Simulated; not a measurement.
# λ, α²F and ρ(T) of TiOs in the Bh ordering, part 4 of 4

Each step names its level of theory.

So far, log mean phonon energy ħω_log (meV): step 6 (resistivity: q 2×2×1, k 6×6×4, scattering 12×12×8) 17.2. Also resistivity at 300 K (μΩ cm): step 6 40.1.

The structure was built from a prototype and need not be the compound's stable phase.

## (8) Resistivity, another input

A variant of the input.

This step: DFT LDA+U, scalar-relativistic, plane waves, PAW.

File input.yaml:

```yaml
crystal:
  lattice:
    - [2.855336096, 0.0, 0.0]
    - [-1.427668048, 2.4727935955, 0.0]
    - [0.0, 0.0, 4.0832154042]
  atoms:
    - { symbol: Os, position: [0.3333333333, 0.6666666667, 0.25] }
    - { symbol: Ti, position: [0.6666666667, 0.3333333333, 0.75] }
kpoints:
  mp_grid: { grid: [6, 6, 4] }
hamiltonian:
  xc: lda
  hubbard: { sites: [{ species: Ti, l: d, u_eff: 4.0 }] }
scf:
  occupations: { method: methfessel_paxton, width: 0.2 }
  max_iter: 80
output:
  eigenvalues: true
phonons:
  method: dfpt
  qmesh: [2, 2, 1]
  temperatures: { t_max: 1000, t_step: 50 }
  qpath:
    path:
      - [[0.0, 0.0, 0.0], [0.5, 0.0, 0.0], [0.33333333, 0.33333333, 0.0], [0.0, 0.0, 0.0], [0.0, 0.0, 0.5], [0.5, 0.0, 0.5], [0.33333333, 0.33333333, 0.5], [0.0, 0.0, 0.5]]
      - [[0.5, 0.0, 0.5], [0.5, 0.0, 0.0]]
      - [[0.33333333, 0.33333333, 0.5], [0.33333333, 0.33333333, 0.0]]
    npoints: 10
  electrical_resistivity:
    mesh: [12, 12, 8]
    temperatures: [20.0, 50.0, 77.0, 100.0, 150.0, 200.0, 300.0, 400.0, 600.0, 800.0]
  electron_occupations: "off"
```

Started as:

```sh
> dft run input.yaml --threads 4 --pin off --max-ram 8192MiB --backend cpu --events-out ev --progress --plain --runs-dir out
```

Numbers of over 12 decimals in the logs are rounded to 6 here.

What it wrote:

```text
Error: phonons.electrical_resistivity / phonons.superconductivity / phonons.carrier_mobility with hamiltonian.hubbard — the change of the Hubbard potential with a displacement is not formed, and the coupling would lack it; remove hamiltonian.hubbard, or remove phonons.electrical_resistivity, phonons.superconductivity and phonons.carrier_mobility, as far as the deck holds them
```

Wall time 0.03 s (4 threads of Intel Xeon Platinum 8488C (Sapphire Rapids), shared host); peak memory 0.044 GiB.

The input was rejected at the start.

The program's message: “Error: phonons.electrical_resistivity / phonons.superconductivity / phonons.carrier_mobility with hamiltonian.hubbard — the change of the Hubbard potential with a displacement is not formed, and the c …”

The change that led to it: U = true.

## (9) Electron–phonon run: mass of Os set to 95.115 u

In the harmonic theory a mass change moves the frequencies and leaves λ of an element unchanged.

This step: DFT LDA, scalar-relativistic, plane waves, PAW.

input.yaml: that of step 8 with these lines changed.

```diff
@@ -12,6 +12,4 @@
   xc: lda
-  hubbard: { sites: [{ species: Ti, l: d, u_eff: 4.0 }] }
 scf:
   occupations: { method: methfessel_paxton, width: 0.2 }
-  max_iter: 80
 output:
@@ -32 +30,2 @@
   electron_occupations: "off"
+  masses: [{ species: Os, mass: 95.115 }]
```

What it wrote:

```text
[...]
Crystal: 2 atoms, lattice volume = 28.830 Å³
Basis set: ecut = 420 eV, 565 PW (Γ), exchange–correlation on 40×40×60 points (8 copies of the dense FFT grid, shifted against one another)
Bands: 18, of which v1, the nominal top of the filled ones, is band 14 counted from 1 (13 counted from 0)
Symmetry: 12 space group operations
k-points: 21 of 144 (time reversal used)
[...]
SCF iter   1: F=—  HF=-13569.137530 eV  |F-HF|=—  |Δ(HF+E_count)|=         —  Δρ=1.13e-2  dr2=3.05e-2  ethr=1.77e-3  ⟨swp⟩=4.5  Hψ=1429  notcnv=0
[...]
SCF iter   8: F=-13569.129433 eV  HF=-13569.129433 eV  |F-HF|=0.00e0  |Δ(HF+E_count)|=  1.64e-11  S|Δr|=    0.00e0  Δρ=4.85e-8  dr2=2.38e-13  ethr=1.00e-12  ⟨swp⟩=5.0  Hψ=1448  notcnv=0
SCF 1 converged in 8 iterations: F = -13569.129433 eV  dr2 = 2.38e-13
[...]
SCF iter   1: F=—  HF=-13569.137530 eV  |F-HF|=—  |Δ(HF+E_count)|=         —  Δρ=1.13e-2  dr2=3.05e-2  ethr=1.77e-3  ⟨swp⟩=4.5  Hψ=1429  notcnv=0
[...]
SCF iter   8: F=-13569.129433 eV  HF=-13569.129433 eV  |F-HF|=1.82e-12  |Δ(HF+E_count)|=  1.64e-11  S|Δr|=    0.00e0  Δρ=4.84e-8  dr2=2.41e-13  ethr=1.00e-12  ⟨swp⟩=2.0  Hψ=757  notcnv=0
SCF 2 converged in 8 iterations: F = -13569.129433 eV  dr2 = 2.41e-13
[...]
SCF converged after 8 iterations
[...]
Free energy (F): -13569.129433 eV
[...]
Internal energy: -13569.140060 eV  (E = F + TS)
E sigma→0 (E₀):  -13569.132090 eV
Entropy (-TS):   0.010627 eV (5.313 meV/atom)
Fermi energy:    20.460354 eV
[...]
--- Band table (eV; the first three rows and the last of 21) ---
  k-point 0: bands = [... 10 lower, 18.1496, 18.1496, 19.7898, 19.7898, 21.0413, 21.2156, 21.2156, 22.5499]
  k-point 1: bands = [... 10 lower, 17.9303, 17.9303, 19.5462, 19.5462, 20.0500, 21.2640, 21.7904, 21.7904]
  k-point 2: bands = [... 10 lower, 17.8058, 17.8058, 18.3250, 19.1902, 19.1902, 20.6661, 22.8876, 22.8876]
  k-point 20: bands = [... 10 lower, 17.0563, 17.2100, 17.6345, 19.9597, 21.1413, 21.5260, 22.3990, 23.6037]
[...]
ASR residual: 6.557e-6 → 0.000e0 eV/Å²; symmetrization residual: 6.319e-8 eV/Å²
  ASR residual per site (eV/Å²): 2.60e-6 6.56e-6
  Γ frequencies (cm⁻¹): 0.00 0.00 0.00 182.56 182.56 279.87
--- Phonons (arbitrary-q DFPT): 2 irreducible q on the 2×2×1 mesh ---
[...]
interpolated dispersion: 93 rows × 6 modes
[...]
--- Electrical resistivity: potentials and phonons of a 2×2×1 supercell ---
[...]
at the Fermi level of each mesh (of a tensor a third of its trace):
[...]
12×12×8                     0.9357              5.6888    1.0395    1.1232          20.076
          6×6×4                     0.9027              5.3524    0.9529    1.1808          19.761
  resistivity on the deck's mesh, µΩ·cm:
[...]
20.00     1.1214e-2              no     1.1120e-2     1.1120e-2     1.1402e-2       2.1719e-2         1.6012e-2
     50.00      1.1662e0              no      1.1612e0      1.1612e0      1.1761e0        1.7305e0          1.2154e0
     77.00      4.5015e0              no      4.4170e0      4.4170e0      4.6704e0        5.4399e0          4.4767e0
    100.00      8.1700e0              no      7.9334e0      7.9334e0      8.6432e0        9.1122e0          8.0083e0
    150.00      1.6449e1              no      1.5765e1      1.5765e1      1.7815e1        1.7238e1          1.5997e1
    200.00      2.4414e1              no      2.3264e1      2.3264e1      2.6713e1        2.5152e1          2.3712e1
    300.00      3.9587e1              no      3.7581e1      3.7581e1      4.3600e1        4.0458e1          3.8430e1
    400.00      5.4223e1              no      5.1450e1      5.1450e1      5.9771e1        5.5370e1          5.2627e1
    600.00      8.2616e1              no      7.8431e1      7.8431e1      9.0986e1        8.4581e1          8.0151e1
    800.00      1.1027e2              no      1.0472e2      1.0472e2      1.2138e2        1.1341e2          1.0691e2
[...]
vibrations of 4 cells: unjudged by the run; compare a larger repeat
[...]
```

The job ended after 30 s (4 threads; peak memory 0.66 GiB; 1.8 min of CPU time).

This step gave:

- zero point energy: 0.06610 eV/cell
- highest frequency, solved or plainly interpolated: 326.2 cm⁻¹
- Debye temperature (second moment): 350 K
- resistivity at 300 K: 39.59 μΩ cm, mean of the axes
- log mean phonon energy ħω_log: 20.08 meV
- second-moment phonon energy ħω₂: 22.35 meV, from the broadened α²F curve
- coupling λ by branch: 0.183, 0.223, 0.185, 0.153, 0.173, 0.122 (branches by rank of frequency)

Resistivity, by row:

```tsv
T (K)	ρ_xx (μΩ cm)	ρ_yy	ρ_zz	ρ by Ziman's lowest order, mean	ρ by relaxation times, mean	within 2 % of the coarser mesh
20	0.01112	0.01112	0.0114	0.02172	0.01601	no
50	1.161	1.161	1.176	1.73	1.215	no
77	4.417	4.417	4.67	5.44	4.477	no
100	7.933	7.933	8.643	9.112	8.008	no
150	15.77	15.77	17.82	17.24	16	no
200	23.26	23.26	26.71	25.15	23.71	no
300	37.58	37.58	43.6	40.46	38.43	no
400	51.45	51.45	59.77	55.37	52.63	no
600	78.43	78.43	90.99	84.58	80.15	no
800	104.7	104.7	121.4	113.4	106.9	no
```

By its own test the run is not converged in the mesh. λ = 1.04 and 39.6 μΩ cm at 300 K, against 1.04 and 40.1 in the run with q 2×2×1, k 6×6×4, scattering 12×12×8 (+0.0 % and -1.2 %). The run's own test puts 38 % between its two finest meshes on the component of the resistivity at 300 K that moves most. By the run's own test λ moves by 8 % between its two finest scattering meshes.

## (10) Tight relaxation (LDA+D4, PAW)

The cell is relaxed again with the dispersion correction, whose damping is borrowed from another functional; in a dense metal this tests the correction and need not improve the cell.

This step: DFT LDA+D4, scalar-relativistic, plane waves, PAW.

File input.yaml:

```yaml
crystal:
  lattice:
    - [2.8556429527, 0.0, 0.0]
    - [-1.4278214764, 2.4730593411, 0.0]
    - [0.0, 0.0, 4.0830887957]
  atoms:
    - { symbol: Os, position: [0.3333333333, 0.6666666667, 0.25] }
    - { symbol: Ti, position: [0.6666666667, 0.3333333333, 0.75] }
kpoints:
  mp_grid: { grid: [12, 12, 8] }
hamiltonian:
  xc: lda
  dispersion: d4
scf:
  occupations: { method: methfessel_paxton, width: 0.2 }
output:
  forces: true
  stress: true
  eigenvalues: true
relax:
  adjacent_minimum: "off"
  f_tol: 0.001
  max_steps: 60
  cell: { stress_tol: 0.01 }
```

What it wrote:

```text
[the first part of the log is left out]
  E_vxc        = -408.722283  (∫ρ·V_xc dr)
  E_paw        = -9747.495159  (= ΣΔE_a)
  E_vpaw       = -388.742378  (= ΣTr[D̂ρ^β])
  E_aug_tail   = 0.000031  (compensation charges beyond the density's cutoff)
  E_ewald      = -3396.635031
  E_disp       = -0.939195  (pairwise vdW)
  E_core_change = 0.688684  (= ΣΔE_core)
  E_smearing   = 0.000383  (= −TS)
  E_closure    = -0.000000  (closes the sum)
  Σ components = -13570.046099   (vs F -13570.046099, Δ=0.00e0)
[...]
--- Stress (GPa, compression-positive) ---
        0.000735       0.000000       0.000000
        0.000000       0.000735       0.000000
        0.000000       0.000000      -0.004436
  P = ⅓ Tr σ = -0.0010 GPa (-0.010 kbar)
--- Band table (eV; the first three rows and the last of 95) ---
[...]
--- Relaxed structure (5 steps of the walk, 4 accepted, 1 SCFs on fresh bases) ---
[...]
cell:  # Å, volume = 28.2621 Å³
    - [2.835480, 2.866379108998835e-11, 0.0]
    - [-1.417740, 2.455598, 0.0]
    - [0.0, 0.0, 4.059017]
  atoms:
    - { symbol: Os, position: [0.333333, 0.666667, 0.25] }
    - { symbol: Ti, position: [0.666667, 0.333333, 0.750000] }
```

The job ended after 6 s (4 threads; peak memory 0.46 GiB; 21 s of CPU time).

The steps of the relaxation:

```tsv
step	energy less that of the first step (eV)	largest force component (eV/Å)	pressure (GPa)	volume (Å³)
1	0.0000	0.0000	-5.10	28.84
2	0.0030	0.0000	6.16	27.62
3	-0.0094	0.0000	-0.24	28.28
4	-0.0094	0.0000	0.00	28.26
5	-0.0094	0.0000	0.00	28.26
6	-0.0092	0.0000	0.00	28.26
```

The log counts 1 steps on a newly chosen plane-wave basis, not all of them marked here; energy and pressure can jump at such steps. Relaxation step 2 was tried and not accepted.

```tsv
conventional cell, symmetrised	before	after	change
a (Å)	2.856	2.835	-0.7 %
b (Å)	2.856	2.835	-0.7 %
c (Å)	4.083	4.059	-0.6 %
volume (Å³/atom)	14.42	14.13	-2.0 %
```

The relaxed structure:

```cif
data_structure
_symmetry_space_group_name_H-M 'P 1'
_symmetry_Int_Tables_number 1
_cell_length_a 2.8355
_cell_length_b 2.8355
_cell_length_c 4.0590
_cell_angle_alpha 90.000
_cell_angle_beta 90.000
_cell_angle_gamma 120.000
_cell_volume 28.26
loop_
_atom_site_label
_atom_site_type_symbol
_atom_site_fract_x
_atom_site_fract_y
_atom_site_fract_z
_atom_site_occupancy
Os1 Os 0.33333 0.66667 0.25000 1
Ti2 Ti 0.66667 0.33333 0.75000 1
```

This step gave:

| Quantity | Value |
| --- | --- |
| pressure | -9.89e-4 GPa |
| volume per atom | 14.13 Å³ |

The largest force is now zero by symmetry and the largest stress component 0.0044 GPa, small enough for phonons.

## (11) Resistivity: D4 dispersion, shifted k mesh

A dispersion correction changes the cell and the soft modes.

File input.yaml:

```yaml
crystal:
  lattice:
    - [2.835480104, 0.0, 0.0]
    - [-1.417740052, 2.455597802, 0.0]
    - [0.0, 0.0, 4.0590166682]
  atoms:
    - { symbol: Os, position: [0.3333333333, 0.6666666667, 0.25] }
    - { symbol: Ti, position: [0.6666666667, 0.3333333333, 0.75] }
kpoints:
  mp_grid: { grid: [6, 6, 4], shift: [0.5, 0.5, 0.5] }
hamiltonian:
  xc: lda
  dispersion: d4
scf:
  occupations: { method: methfessel_paxton, width: 0.2 }
output:
  eigenvalues: true
phonons:
  method: dfpt
  qmesh: [2, 2, 1]
  temperatures: { t_max: 1000, t_step: 50 }
  qpath:
    path:
      - [[0.0, 0.0, 0.0], [0.5, 0.0, 0.0], [0.33333333, 0.33333333, 0.0], [0.0, 0.0, 0.0], [0.0, 0.0, 0.5], [0.5, 0.0, 0.5], [0.33333333, 0.33333333, 0.5], [0.0, 0.0, 0.5]]
      - [[0.5, 0.0, 0.5], [0.5, 0.0, 0.0]]
      - [[0.33333333, 0.33333333, 0.5], [0.33333333, 0.33333333, 0.0]]
    npoints: 10
  electrical_resistivity:
    mesh: [12, 12, 8]
    temperatures: [20.0, 50.0, 77.0, 100.0, 150.0, 200.0, 300.0, 400.0, 600.0, 800.0]
  electron_occupations: "off"
```

What it wrote:

```text
[the first part of the log is left out]
  E_vxc        = -408.719390  (∫ρ·V_xc dr)
  E_paw        = -9747.489557  (= ΣΔE_a)
  E_vpaw       = -388.733040  (= ΣTr[D̂ρ^β])
  E_aug_tail   = 0.000031  (compensation charges beyond the density's cutoff)
  E_ewald      = -3396.635031
  E_disp       = -0.939195  (pairwise vdW)
  E_core_change = 0.688684  (= ΣΔE_core)
  E_smearing   = -0.008716  (= −TS)
  E_closure    = -0.000000  (closes the sum)
  Σ components = -13570.040973   (vs F -13570.040973, Δ=0.00e0)
--- Band table (eV; the first three rows and the last of 24) ---
  k-point 0: bands = ["-64.9744", "-35.2344", "-24.3577", "-24.2807", "-24.2125", "-11.8292", "-11.6249", "-11.5298", "12.8940", "15.9243", "17.9685", "19.0408", "19.2990", "19.9176", "20.9685", "21.7252", "22.1794", "22.3131"]
  k-point 1: bands = ["-64.9743", "-35.2395", "-24.3358", "-24.2821", "-24.2117", "-11.8838", "-11.6214", "-11.5329", "13.8451", "16.4687", "17.7777", "18.5563", "18.8822", "19.6217", "19.8627", "21.4555", "22.9651", "23.1935"]
  k-point 2: bands = ["-64.9575", "-35.1793", "-24.5172", "-24.3166", "-24.2829", "-11.9395", "-11.8021", "-11.6155", "14.7010", "16.4436", "17.3941", "17.7035", "19.1540", "20.5816", "21.3108", "21.4823", "23.0430", "23.5576"]
  k-point 23: bands = ["-64.9475", "-35.1459", "-24.6844", "-24.2994", "-24.2964", "-12.1240", "-11.7793", "-11.6421", "14.9939", "15.9240", "17.5612", "19.2418", "19.7370", "20.6217", "22.0491", "22.1732", "23.4455", "24.3418"]
--- Phonons (Γ-DFPT): 4 representative perturbations + reference (Σ response iterations 16) ---
  ASR residual: 1.268e-4 → 0.000e0 eV/Å²; symmetrization residual: 5.696e-8 eV/Å²
  The mean over the crystal's operations that its state keeps, some of which do not keep the k mesh, moved the zone centre's force constants by up to 8.759e-2 eV/Å²
  pairwise dispersion correction: d4 (s6 = 1.0, s8 = 0.95948085, s9 = 1.0, a1 = 0.38574991, a2_bohr = 4.80688534), with the weights of each atom's references fixed at the reference crystal's, and the forces and stress that the weights' published response gives there kept as a pressure on the atom's counted neighbours (hamiltonian.dispersion)
  ASR residual per site (eV/Å²): 1.27e-4 6.87e-5
  Γ frequencies (cm⁻¹): 0.00 0.00 0.00 98.41 98.41 233.16
--- Phonons (arbitrary-q DFPT): 3 irreducible q on the 2×2×1 mesh ---
  q = [0.0000, 0.0000, 0.0000] (star 1, of the zone-centre solve; hermiticity 1.49e-8, symmetrization 8.79e-13): -0.00 -0.00 0.00 98.41 98.41 233.16
  q = [0.0000, -0.5000, 0.0000] (star 2, 6 solved perturbations on 36 of 144 k-point pairs; hermiticity 1.26e-4, symmetrization 1.40e-5): -4.83 22.08 119.27 127.71 141.66 291.09
  q = [-0.5000, -0.5000, 0.0000] (star 1, 4 solved perturbations in 120 linear systems a pass and spin channel, the states on 36 of 144 k-point pairs; hermiticity 9.01e-5, symmetrization 5.24e-5): -4.83 22.08 119.27 127.71 141.66 291.09
  sum rule: each row above includes the acoustic sum rule's correction from the zone centre's row sums; it moved no ω² by more than (0.62 cm⁻¹)²
  mesh force constants: q→R imaginary residual 0.00e0; ASR residual 1.268e-4 → 0.000e0 eV/Å²; symmetrization residual 7.994e-15 eV/Å²
  interpolated dispersion: 93 rows × 6 modes
  density of states and harmonic sums: on the 26×26×15 q-mesh, interpolated from the force constants of a 2×2×1 supercell (no non-analytic term)
  largest difference from the sums on the solved wave vectors: F 2.26e-1 eV, S 3.39e-4 and C_V 1.13e-4 eV/K
  zero-point energy: 0.045565 eV/cell   skipped modes (ω ≤ 0): 306, of them read as no rigid motion or as one in doubt: 303 (1.920e-1 modes/cell left out, lowest -55.93 cm⁻¹)   left out of the sums: 3.21e-2 of the cell's modes: C_V's classical limit lies that fraction below 3 k_B per atom; for a crystal, a wire or a layer, F and S can be off by more, and a phonons.interpolated_qmesh denser along its periods is the remedy for the sampling
Error: electrical resistivity: the mode of lowest frequency at the wavevector [0.2500, 0.2500, 0.0000] is imaginary, -86.38 cm⁻¹ (written negative): the force constants describe an unstable lattice; relax the structure, enlarge phonons.supercell (under dfpt, kpoints.mp_grid), or, with a block electrical_resistivity or superconductivity, name a file of force constants under which the crystal is stable (phonons.electron_phonon_force_constants)
The harmonic force constants that this run solved are whole in <dir>
```

Elapsed: 8.5 s, on 4 threads; peak memory 0.49 GiB.

The run ended with an error.

The program's message: “electrical resistivity: the mode of lowest frequency at the wavevector [0.2500, 0.2500, 0.0000] is imaginary, -86.38 cm⁻¹ (written negative): the force constants describe an unstable lattice; relax th …”

The run stops because a mode is imaginary on the scattering mesh, where no scattering rate is defined; denser k meshes, other smearings and, between solved wavevectors, finer q meshes show whether the instability is real.

## (12) The variants together

This step: DFT LDA, scalar-relativistic, plane waves, PAW.

Series, by row:

```tsv
run	change	level of theory	method	q mesh or supercell	k mesh	scattering mesh	smearing	volume (Å³/atom)	N(E_F) (states/eV/spin)	lambda	omega_log (meV)	rho 300 K (μΩ cm)	core-minutes	wall (s)
a	-	LDA, scalar-relativistic, PAW	dfpt	2x2x1	6x6x4	12x12x8	methfessel_paxton 0.2	14.41	0.9357	1.04	17.21	40.06	1.8	29
w0	mass of Os set to 95.115 u	LDA, scalar-relativistic, PAW	dfpt	2x2x1	6x6x4	12x12x8	methfessel_paxton 0.2	14.41	0.9357	1.04	20.08	39.59	1.8	30
```

## (13) Results

| Item | Value |
| --- | --- |
| run | LDA, q 2×2×1, k 6×6×4, scattering 12×12×8 |
| coupling constant λ | 1.04 |
| log mean phonon energy ħω_log | 17.2 meV |
| states at the Fermi level | 0.936 states/eV/spin/cell |
| resistivity at 300 K | 38.1, 38.1, 44.0 μΩ cm (xx, yy, zz) |
| Drude plasma energy | 5.92, 5.92, 5.20 eV (xx, yy, zz) |
| resistivity times mean free path | 8.26, 8.26, 6.37 × 10⁻¹⁶ Ω m² (xx, yy, zz) |
| change between its two finest scattering meshes | λ 8 %, resistivity at 300 K 38 % |
| time of that run | 29 s |

What this shows: On the last rung that gave a resistivity at the base settings (q 2×2×1, k 6×6×4, scattering 12×12×8), TiOs in the Bh ordering has λ = 1.0 and a phonon-limited resistivity of 40.1 μΩ cm at 300 K. The coupling constant from the curve is λ = 1.0; modes below 19.7 meV give half. The coupling is strong (λ = 1.0), so phonons raise the electrons' mass at the Fermi surface by about 104 %. A run on finer meshes found an imaginary mode, so the lattice is likely unstable and these couplings and resistivities describe no stable crystal. At 800 K the mean free path from ρℓ/ρ falls to about 0.52 nm in the direction where it is shortest, a few atomic spacings, where real metals begin to saturate below the Boltzmann values. Values of ρ(T) under 50 K rest on the softest modes, mostly interpolated ones, and are the least sure of the table. The high-temperature form ρ = 2π k_B T λ_tr/(ħ ε₀ ω_p²) gives 40.1 μΩ cm along x at 300 K, against 38.1 from the Boltzmann equation. The three lowest branches give 49 % of λ. By the run's own test, which takes the component that moves most, the resistivity at 300 K moves by 38 % between its two finest scattering meshes, so it is not converged. The q mesh has a single point along one axis, so the branches along it come from the interpolation and are rough. On the same meshes, mass of Os set to 95.115 u moves λ from 1.04 to 1.04 and the resistivity at 300 K from 40.1 to 39.6 μΩ cm. Only scattering by harmonic phonons counts; impurities, grain boundaries and thermal expansion are left out. Spin–orbit coupling, left out here, matters for Os. The phonon runs are not spin-polarised. The structure was built by hand as an ordered model, and its stability against other phases was not tested.

[Logs are printed without paths, hosts, clocks, repeated set-up lines and the standing remarks that a program may print on its own settings, such as how far it seeks lower states.]

[Hosts, paths, dates, database ids (printed as entryN), source tags and the programs' standing remarks are cut or masked in the printed files.]
